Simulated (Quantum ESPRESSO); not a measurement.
# Band extrema and thermoelectric coefficients of ZnH2 (invented, CdI2 type), part 5 of 6

How do electrons and holes move in ZnH2 (invented, CdI2 type)? Find the band edges, their curvature and the transport coefficients against doping.

Quantum ESPRESSO 7.5; DFT PBEsol, scalar-relativistic, plane waves, GBRV ultrasoft pseudopotentials.

So far, gap on the ground-state mesh (eV): step 2 (a first look on a coarse mesh) 1.67; step 3 (relaxing the structure) 1.72. The relaxed cell has a = 2.739, c = 4.262 Å (conventional setting).

### Step 7. Locating the extrema

An extremum need not lie on a mesh point. Small steps around each candidate give slope and curvature, and a Newton step moves towards the true extremum.

Input file bands.in:

```
 &control
  verbosity = 'high'
    calculation='bands',
    prefix='x',
    outdir='./tmp',
    pseudo_dir='./pseudo',
 /
 &system
  nbnd = 20
    ibrav=0,
    nat=3,
    ntyp=2,
    ecutwfc=45.0,
    ecutrho=270.0,
    occupations='fixed',
 /
 &electrons
  diago_full_acc = .true.
  diago_thr_init = 1.0d-9
    conv_thr=1.0d-12,
    mixing_beta=0.7,
    electron_maxstep=100,
 /
ATOMIC_SPECIES
 Zn     65.3800  Zn.upf
 H       1.0080  H.upf
CELL_PARAMETERS angstrom
     2.738822204    0.000000000    0.000000000
    -1.369411102    2.371889605    0.000000000
     0.000000000    0.000000000    4.262202434
ATOMIC_POSITIONS crystal
 Zn     0.000000000   0.000000000   0.000000000
 H      0.333333333   0.666666667   0.231082425
 H      0.666666667   0.333333333   0.768917575
K_POINTS crystal
 38
   0.000000000  0.444444444 -0.400000000 1
   0.032075015  0.428406937 -0.400000000 1
   0.000000000  0.472222222 -0.400000000 1
   0.000000000  0.444444444 -0.350084308 1
   0.022680461  0.452746069 -0.400000000 1
   0.022680461  0.413462359 -0.400000000 1
   0.022680461  0.433104214 -0.364704275 1
   0.022680461  0.433104214 -0.435295725 1
      [... 30 more points cut here ...]
```

Command:

```bash
OMP_NUM_THREADS=1 mpirun -n 4 pw.x -nk 4 -in bands.in > bands.out
```

What it wrote:

```text
[banner, memory and clock lines left out]
Program PWSCF v.7.5

     Atomic positions and unit cell read from directory:
     ./tmp/x.save/

     Message from routine setup:
     using ibrav=0 with symmetry is DISCOURAGED, use correct ibrav instead

     G-vector sticks info

     bravais-lattice index     =            0
     lattice parameter (alat)  =       5.1756  a.u.
     unit-cell volume          =     186.8482 (a.u.)^3
     number of atoms/cell      =            3
     number of atomic types    =            2
     number of electrons       =        22.00
     number of Kohn-Sham states=           20
     kinetic-energy cutoff     =      45.0000  Ry
     charge density cutoff     =     270.0000  Ry
     Exchange-correlation= SLA  PW   PSX  PSC
                           (   1   4  10   8   0   0   0)

     celldm(1)=   5.175624  celldm(2)=   0.000000  celldm(3)=   0.000000
     celldm(4)=   0.000000  celldm(5)=   0.000000  celldm(6)=   0.000000

     crystal axes: (cart. coord. in units of alat)
               a(1) = (   1.000000   0.000000   0.000000 )
               a(2) = (  -0.500000   0.866025   0.000000 )
               a(3) = (   0.000000   0.000000   1.556217 )

     reciprocal axes: (cart. coord. in units 2 pi/alat)
               b(1) = (  1.000000  0.577350 -0.000000 )
               b(2) = (  0.000000  1.154701  0.000000 )
               b(3) = (  0.000000 -0.000000  0.642584 )

     PseudoPot. # 1 for Zn read from file:
     ./pseudo/Zn.upf
     Pseudo is Ultrasoft, Zval = 20.0
     Using radial grid of  943 points,  6 beta functions with:
                l(1) =   0
                l(2) =   0
                l(3) =   1
                l(4) =   1
                l(5) =   2
                l(6) =   2
     Q(r) pseudized with  8 coefficients,  rinner =    1.100   1.100   1.100
                                                       1.100   1.100

     PseudoPot. # 2 for H  read from file:
     ./pseudo/H.upf
     Pseudo is Ultrasoft, Zval =  1.0
     Using radial grid of  615 points,  2 beta functions with:
                l(1) =   0
                l(2) =   0
     Q(r) pseudized with  8 coefficients,  rinner =    0.700

     atomic species   valence    mass     pseudopotential
     Zn               20.00    65.38000     Zn( 1.00)
     H                 1.00     1.00800     H ( 1.00)

     12 Sym. Ops., with inversion, found

   Cartesian axes

     site n.     atom                  positions (alat units)
         1        Zn     tau(   1) = (   0.0000000   0.0000000   0.0000000  )
         2        H      tau(   2) = (  -0.0000000   0.5773503   0.3596145  )
         3        H      tau(   3) = (   0.5000000   0.2886751   1.1966028  )

   Crystallographic axes

     site n.     atom                  positions (cryst. coord.)
         1        Zn     tau(   1) = (  0.0000000  0.0000000  0.0000000  )
         2        H      tau(   2) = (  0.3333333  0.6666667  0.2310824  )
         3        H      tau(   3) = (  0.6666667  0.3333333  0.7689176  )

     number of k points=    38
                       cart. coord. in units 2pi/alat
        k(    1) = (   0.0000000   0.5132002  -0.2570335), wk =   0.0526316
        k(    2) = (   0.0320750   0.5132002  -0.2570335), wk =   0.0526316
        k(    3) = (   0.0000000   0.5452753  -0.2570335), wk =   0.0526316
        k(    4) = (   0.0000000   0.5132002  -0.2249585), wk =   0.0526316
        k(    5) = (   0.0226805   0.5358807  -0.2570335), wk =   0.0526316
        k(    6) = (   0.0226805   0.4905198  -0.2570335), wk =   0.0526316
        [...]

                       cryst. coord.
        k(    1) = (   0.0000000   0.4444444  -0.4000000), wk =   0.0526316
        k(    2) = (   0.0320750   0.4284069  -0.4000000), wk =   0.0526316
        k(    3) = (   0.0000000   0.4722222  -0.4000000), wk =   0.0526316
        k(    4) = (   0.0000000   0.4444444  -0.3500843), wk =   0.0526316
        k(    5) = (   0.0226805   0.4527461  -0.4000000), wk =   0.0526316
        k(    6) = (   0.0226805   0.4134624  -0.4000000), wk =   0.0526316
        [...]

     Dense  grid:    14053 G-vectors     FFT dimensions: (  27,  27,  45)

     Smooth grid:     7571 G-vectors     FFT dimensions: (  24,  24,  36)

     Dynamical RAM for                 wfc:       0.29 MB

     Dynamical RAM for     wfc (w. buffer):       0.29 MB

     Dynamical RAM for           str. fact:       0.43 MB

     Dynamical RAM for           local pot:       0.00 MB

     Dynamical RAM for          nlocal pot:       0.32 MB

     Dynamical RAM for                qrad:       2.64 MB

     Dynamical RAM for          rho,v,vnew:       1.39 MB

     Dynamical RAM for           G-vectors:       0.86 MB

     Dynamical RAM for          h,s,v(r/c):       0.07 MB

     Dynamical RAM for          <psi|beta>:       0.01 MB

     Dynamical RAM for                 psi:       0.58 MB

     Dynamical RAM for                hpsi:       0.58 MB

     Dynamical RAM for                spsi:       0.58 MB

     Dynamical RAM for      wfcinit/wfcrot:       0.59 MB

     Dynamical RAM for           addusdens:      10.24 MB

     The potential is recalculated from file :
     ./tmp/x.save/charge-density

     Starting wfcs are   15 randomized atomic wfcs +    5 random wfcs

     Band Structure Calculation
     Davidson diagonalization with overlap

     Computing kpt #:     1  of    10 on this pool

     Computing kpt #:     2  of    10 on this pool

     Computing kpt #:     3  of    10 on this pool

     Computing kpt #:     4  of    10 on this pool

     Computing kpt #:     5  of    10 on this pool

     Computing kpt #:     6  of    10 on this pool

     Computing kpt #:     7  of    10 on this pool

     Computing kpt #:     8  of    10 on this pool

     Computing kpt #:     9  of    10 on this pool

     Computing kpt #:    10  of    10 on this pool

     ethr =  1.00E-09,  avg # of iterations = 16.7

     End of band structure calculation

          k = 0.0000 0.5132-0.2570 (   942 PWs)   bands (ev):

  -119.3537 -73.6905 -73.6825 -73.6757  -2.0368  -1.1672  -0.5049  -0.4137
    -0.1506   1.1093   4.9493   8.1091  10.0154  17.1523  17.8890  19.4234
    21.5442  23.8158  24.2973  26.5590

          k = 0.0321 0.5132-0.2570 (   944 PWs)   bands (ev):

  -119.3537 -73.6904 -73.6825 -73.6759  -2.0277  -1.1626  -0.5174  -0.4150
    -0.1793   1.1624   4.9576   8.1273  10.0269  16.6365  17.9656  19.6644
    21.6178  23.4994  24.8122  26.6086

          k = 0.0000 0.5453-0.2570 (   938 PWs)   bands (ev):

  -119.3537 -73.6909 -73.6825 -73.6758  -2.0509  -1.1690  -0.5076  -0.4020
    -0.1334   1.3975   4.8435   8.2986   9.4547  17.0700  17.8290  19.4791
    21.9797  23.7538  23.7609  26.9609

          k = 0.0000 0.5132-0.2250 (   940 PWs)   bands (ev):

  -119.3537 -73.6905 -73.6825 -73.6757  -2.0313  -1.1641  -0.5043  -0.4195
    -0.1506   1.0436   4.9835   8.1751  10.2414  17.0943  17.4500  19.7411
    20.7599  23.5928  24.0603  27.5429

     [... levels at further points cut ...]
          k = 0.2222 0.3622 0.0227 (   954 PWs)   bands (ev):

  -119.3539 -73.6859 -73.6829 -73.6774  -1.5919  -1.5150  -0.9064  -0.5952
    -0.4568   0.3921   5.7066  10.7059  11.6148  12.8669  16.9565  18.4822
    22.2297  23.3897  27.0413  29.7589

     XML data file, pseudopotentials, collected wavefunctions
```

Elapsed: 1.9 s, on 4 MPI ranks of Arm Neoverse V1, shared host; peak memory 0.08 GiB; 7.3 s of CPU time.

### Step 8. Locating the extrema

Changes to bands.in since step 7:

```diff
@@ -36,10 +36,10 @@
  38
-   0.000000000  0.444444444 -0.400000000 1
-   0.032075015  0.428406937 -0.400000000 1
-   0.000000000  0.472222222 -0.400000000 1
-   0.000000000  0.444444444 -0.350084308 1
-   0.022680461  0.452746069 -0.400000000 1
-   0.022680461  0.413462359 -0.400000000 1
-   0.022680461  0.433104214 -0.364704275 1
-   0.022680461  0.433104214 -0.435295725 1
+   0.000000000  0.441010755 -0.418135016 1
+   0.010691672  0.435664919 -0.418135016 1
+   0.000000000  0.450270014 -0.418135016 1
+   0.000000000  0.441010755 -0.401496452 1
+   0.007560154  0.443777963 -0.418135016 1
+   0.007560154  0.430683393 -0.418135016 1
+   0.007560154  0.437230678 -0.406369775 1
+   0.007560154  0.437230678 -0.429900258 1
       [... 30 more points cut here ...]
```

What it wrote:

```text
[banner, memory and clock lines left out]
Program PWSCF v.7.5

     Atomic positions and unit cell read from directory:
     ./tmp/x.save/

     Message from routine setup:
     using ibrav=0 with symmetry is DISCOURAGED, use correct ibrav instead

     G-vector sticks info

     bravais-lattice index     =            0
     lattice parameter (alat)  =       5.1756  a.u.
     unit-cell volume          =     186.8482 (a.u.)^3
     number of atoms/cell      =            3
     number of atomic types    =            2
     number of electrons       =        22.00
[...]
21.8051  23.7189  24.6111  26.2762

          k = 0.0000 0.5199-0.2687 (   942 PWs)   bands (ev):

[...]
21.9406  23.7352  24.4066  26.3536

          k = 0.0000 0.5092-0.2580 (   946 PWs)   bands (ev):

[...]
21.5216  23.8192  24.3802  26.4906

     [... levels at further points cut ...]
          k = 0.2351 0.3996 0.0076 (   948 PWs)   bands (ev):

  -119.3538 -73.6868 -73.6827 -73.6786  -1.5634  -1.3854  -0.9116  -0.6120
    -0.4446   0.8605   5.8379   9.9409  11.4087  13.2344  16.5153  17.6774
    21.3491  22.5335  27.7635  30.1662

     XML data file, pseudopotentials, collected wavefunctions
```

Elapsed: 1.9 s, on 4 MPI ranks; peak memory 0.08 GiB.

### Step 9. Effective masses

The curvature is taken from levels at small steps around each extremum, in 13 directions and at two step lengths.

Changes to bands.in since step 8:

```diff
@@ -35,11 +35,11 @@
 K_POINTS crystal
- 38
-   0.000000000  0.441010755 -0.418135016 1
-   0.010691672  0.435664919 -0.418135016 1
-   0.000000000  0.450270014 -0.418135016 1
-   0.000000000  0.441010755 -0.401496452 1
-   0.007560154  0.443777963 -0.418135016 1
-   0.007560154  0.430683393 -0.418135016 1
-   0.007560154  0.437230678 -0.406369775 1
-   0.007560154  0.437230678 -0.429900258 1
-      [... 30 more points cut here ...]
+ 159
+   0.333333333  0.333333333  0.000000000 1
+   0.350769217  0.324615392  0.000000000 1
+   0.333333333  0.348433252  0.000000000 1
+   0.333333333  0.333333333  0.027134023 1
+   0.345662365  0.337846072  0.000000000 1
+   0.345662365  0.316491563  0.000000000 1
+   0.345662365  0.327168818  0.019186652 1
+   0.345662365  0.327168818 -0.019186652 1
+      [... 151 more points cut here ...]
```

What it wrote:

```text
[banner, memory and clock lines left out]
Program PWSCF v.7.5

     Atomic positions and unit cell read from directory:
     ./tmp/x.save/

     Message from routine setup:
     using ibrav=0 with symmetry is DISCOURAGED, use correct ibrav instead

     G-vector sticks info

     bravais-lattice index     =            0
     lattice parameter (alat)  =       5.1756  a.u.
     unit-cell volume          =     186.8482 (a.u.)^3
     number of atoms/cell      =            3
     number of atomic types    =            2
     number of electrons       =        22.00
     number of Kohn-Sham states=           20
     kinetic-energy cutoff     =      45.0000  Ry
     charge density cutoff     =     270.0000  Ry
     Exchange-correlation= SLA  PW   PSX  PSC
                           (   1   4  10   8   0   0   0)

     celldm(1)=   5.175624  celldm(2)=   0.000000  celldm(3)=   0.000000
     celldm(4)=   0.000000  celldm(5)=   0.000000  celldm(6)=   0.000000

     crystal axes: (cart. coord. in units of alat)
               a(1) = (   1.000000   0.000000   0.000000 )
               a(2) = (  -0.500000   0.866025   0.000000 )
               a(3) = (   0.000000   0.000000   1.556217 )

     reciprocal axes: (cart. coord. in units 2 pi/alat)
               b(1) = (  1.000000  0.577350 -0.000000 )
               b(2) = (  0.000000  1.154701  0.000000 )
               b(3) = (  0.000000 -0.000000  0.642584 )

     PseudoPot. # 1 for Zn read from file:
     ./pseudo/Zn.upf
     Pseudo is Ultrasoft, Zval = 20.0
     Using radial grid of  943 points,  6 beta functions with:
                l(1) =   0
                l(2) =   0
                l(3) =   1
                l(4) =   1
                l(5) =   2
                l(6) =   2
     Q(r) pseudized with  8 coefficients,  rinner =    1.100   1.100   1.100
                                                       1.100   1.100

     PseudoPot. # 2 for H  read from file:
     ./pseudo/H.upf
     Pseudo is Ultrasoft, Zval =  1.0
     Using radial grid of  615 points,  2 beta functions with:
                l(1) =   0
                l(2) =   0
     Q(r) pseudized with  8 coefficients,  rinner =    0.700

     atomic species   valence    mass     pseudopotential
     Zn               20.00    65.38000     Zn( 1.00)
     H                 1.00     1.00800     H ( 1.00)

     12 Sym. Ops., with inversion, found

   Cartesian axes

     site n.     atom                  positions (alat units)
         1        Zn     tau(   1) = (   0.0000000   0.0000000   0.0000000  )
         2        H      tau(   2) = (  -0.0000000   0.5773503   0.3596145  )
         3        H      tau(   3) = (   0.5000000   0.2886751   1.1966028  )

   Crystallographic axes

     site n.     atom                  positions (cryst. coord.)
         1        Zn     tau(   1) = (  0.0000000  0.0000000  0.0000000  )
         2        H      tau(   2) = (  0.3333333  0.6666667  0.2310824  )
         3        H      tau(   3) = (  0.6666667  0.3333333  0.7689176  )

     number of k points=   159
                       cart. coord. in units 2pi/alat
        k(    1) = (   0.3333333   0.5773503   0.0000000), wk =   0.0125786
        k(    2) = (   0.3507692   0.5773503   0.0000000), wk =   0.0125786
        k(    3) = (   0.3333333   0.5947862   0.0000000), wk =   0.0125786
        k(    4) = (   0.3333333   0.5773503   0.0174359), wk =   0.0125786
        k(    5) = (   0.3456624   0.5896793   0.0000000), wk =   0.0125786
        k(    6) = (   0.3456624   0.5650212   0.0000000), wk =   0.0125786
        [...]

                       cryst. coord.
        k(    1) = (   0.3333333   0.3333333   0.0000000), wk =   0.0125786
        k(    2) = (   0.3507692   0.3246154   0.0000000), wk =   0.0125786
        k(    3) = (   0.3333333   0.3484333   0.0000000), wk =   0.0125786
        k(    4) = (   0.3333333   0.3333333   0.0271340), wk =   0.0125786
        k(    5) = (   0.3456624   0.3378461   0.0000000), wk =   0.0125786
        k(    6) = (   0.3456624   0.3164916   0.0000000), wk =   0.0125786
        [...]

     Dense  grid:    14053 G-vectors     FFT dimensions: (  27,  27,  45)

     Smooth grid:     7571 G-vectors     FFT dimensions: (  24,  24,  36)

     Dynamical RAM for                 wfc:       0.29 MB

     Dynamical RAM for     wfc (w. buffer):       0.29 MB

     Dynamical RAM for           str. fact:       0.43 MB

     Dynamical RAM for           local pot:       0.00 MB

     Dynamical RAM for          nlocal pot:       0.32 MB

     Dynamical RAM for                qrad:       2.64 MB

     Dynamical RAM for          rho,v,vnew:       1.39 MB

     Dynamical RAM for           G-vectors:       0.86 MB

     Dynamical RAM for          h,s,v(r/c):       0.07 MB

     Dynamical RAM for          <psi|beta>:       0.01 MB

     Dynamical RAM for                 psi:       0.58 MB

     Dynamical RAM for                hpsi:       0.58 MB

     Dynamical RAM for                spsi:       0.58 MB

     Dynamical RAM for      wfcinit/wfcrot:       0.59 MB

     Dynamical RAM for           addusdens:      10.24 MB

     The potential is recalculated from file :
     ./tmp/x.save/charge-density

     Starting wfcs are   15 randomized atomic wfcs +    5 random wfcs

     Band Structure Calculation
     Davidson diagonalization with overlap

     Computing kpt #:     1  of    40 on this pool

     Computing kpt #:     2  of    40 on this pool

     Computing kpt #:     3  of    40 on this pool

     Computing kpt #:     4  of    40 on this pool

     Computing kpt #:     5  of    40 on this pool

     Computing kpt #:     6  of    40 on this pool

     Computing kpt #:     7  of    40 on this pool

     Computing kpt #:     8  of    40 on this pool

     Computing kpt #:     9  of    40 on this pool

     Computing kpt #:    10  of    40 on this pool

     Computing kpt #:    11  of    40 on this pool

     Computing kpt #:    12  of    40 on this pool

     Computing kpt #:    13  of    40 on this pool

     Computing kpt #:    14  of    40 on this pool

     Computing kpt #:    15  of    40 on this pool

     Computing kpt #:    16  of    40 on this pool

[...]
Computing kpt #:    33  of    40 on this pool

     Computing kpt #:    34  of    40 on this pool

     Computing kpt #:    35  of    40 on this pool

     Computing kpt #:    36  of    40 on this pool

     Computing kpt #:    37  of    40 on this pool

     Computing kpt #:    38  of    40 on this pool

     Computing kpt #:    39  of    40 on this pool

     Computing kpt #:    40  of    40 on this pool

     ethr =  1.00E-09,  avg # of iterations = 16.5

     End of band structure calculation

          k = 0.3333 0.5774 0.0000 (   954 PWs)   bands (ev):

  -119.3535 -73.6852 -73.6852 -73.6822  -1.3971  -1.3971  -0.7588  -0.7588
    -0.4523   4.1535   4.1535   7.5273  13.3772  13.3772  14.3234  17.8408
    17.8408  19.8930  32.1709  32.1709

          k = 0.3508 0.5774 0.0000 (   954 PWs)   bands (ev):

  -119.3535 -73.6857 -73.6846 -73.6822  -1.4337  -1.3602  -0.7824  -0.7354
    -0.4520   3.9194   4.3684   7.5548  13.2150  13.4658  14.4110  17.6055
    18.0595  19.9364  31.7781  32.4258

          k = 0.3333 0.5948 0.0000 (   954 PWs)   bands (ev):

  -119.3535 -73.6857 -73.6846 -73.6822  -1.4355  -1.3583  -0.7832  -0.7345
    -0.4521   3.9284   4.3583   7.5556  13.2455  13.4294  14.4165  17.6245
    18.0365  19.9408  31.7257  32.4881

          k = 0.3333 0.5774 0.0174 (   954 PWs)   bands (ev):

  -119.3535 -73.6852 -73.6852 -73.6822  -1.3972  -1.3972  -0.7588  -0.7588
    -0.4520   4.1555   4.1555   7.5313  13.3522  13.3522  14.2943  17.8799
    17.8799  19.9354  32.1675  32.1675

     [... levels at further points cut ...]
          k = 0.2549 0.3865-0.0201 (   952 PWs)   bands (ev):

  -119.3538 -73.6869 -73.6827 -73.6785  -1.6190  -1.3241  -0.9165  -0.6049
    -0.4435   0.8430   5.8011   9.9214  11.4923  13.2429  16.3928  17.8547
    21.2110  22.8329  27.3264  30.5824

     XML data file, pseudopotentials, collected wavefunctions
```

It took 5 s on 4 MPI ranks; peak memory 0.08 GiB; 19 s of CPU time.

This step gave:

| Quantity | Value |
| --- | --- |
| gap | 1.686 eV |
| least direct gap at the extrema | 3.163 eV |

Principal masses from central differences at 0.008 and 0.03 1/Å; none where several bands meet, where no mass tensor could be fitted or where the gap at the point is too small for a parabola; 0.04 and 0.08 1/Å away from Γ, extrapolated to zero step, since the plane-wave count jumps with k. Band extrema:

```csv
band,point,k1,k2,k3,valleys in the zone,degeneracy,E - E_VBM (eV),direct gap there (eV),m1 (m_e),m2 (m_e),m3 (m_e),DOS mass of one valley (m_e),conductivity mass (m_e),non-parabolicity (1/eV)
conduction,K,0.3333,0.3333,0,2,1,1.686,3.374,0.214,0.214,1.54,0.414,0.301,-
conduction,"(0,0.44,-0.42)",0,0.4405,-0.418,6,1,2.258,3.163,0.132,0.758,1.11,0.481,0.306,-
valence,Γ-K 0.70,0.2348,0.2348,0,6,1,0,3.985,0.32,0.569,1.14,0.593,0.521,-
```

Cartesian directions of the cell. Directional masses, by row:

```csv
band,point,branch from the edge,offset from the edge (eV),m along 100 (m_e),m along 010 (m_e),m along 001 (m_e),m along 110 (m_e),m along 101 (m_e),m along 011 (m_e),m along 111 (m_e)
conduction,K,1,0,0.214,0.214,1.54,0.214,0.376,0.376,0.301
conduction,"(0,0.44,-0.42)",1,0,1.11,0.135,0.671,0.241,0.838,0.183,0.253
valence,Γ-K 0.70,1,0,0.502,0.364,0.985,0.331,0.818,0.49,0.44
```

The refined gap is 1.686 eV, 39 meV under the value on the ground-state mesh, which misses an extremum.

(Part 5 of 6 ends here.)

[Launcher and loader lines and one remark on files are left out of these logs.]

[Logs are printed without paths, hosts, clocks, repeated set-up lines and the standing remarks that a program may print on its own settings, such as how far it seeks lower states.]

[Hosts, paths, dates, database ids (printed as entryN), source tags and the programs' standing remarks are cut or masked in the printed files.]
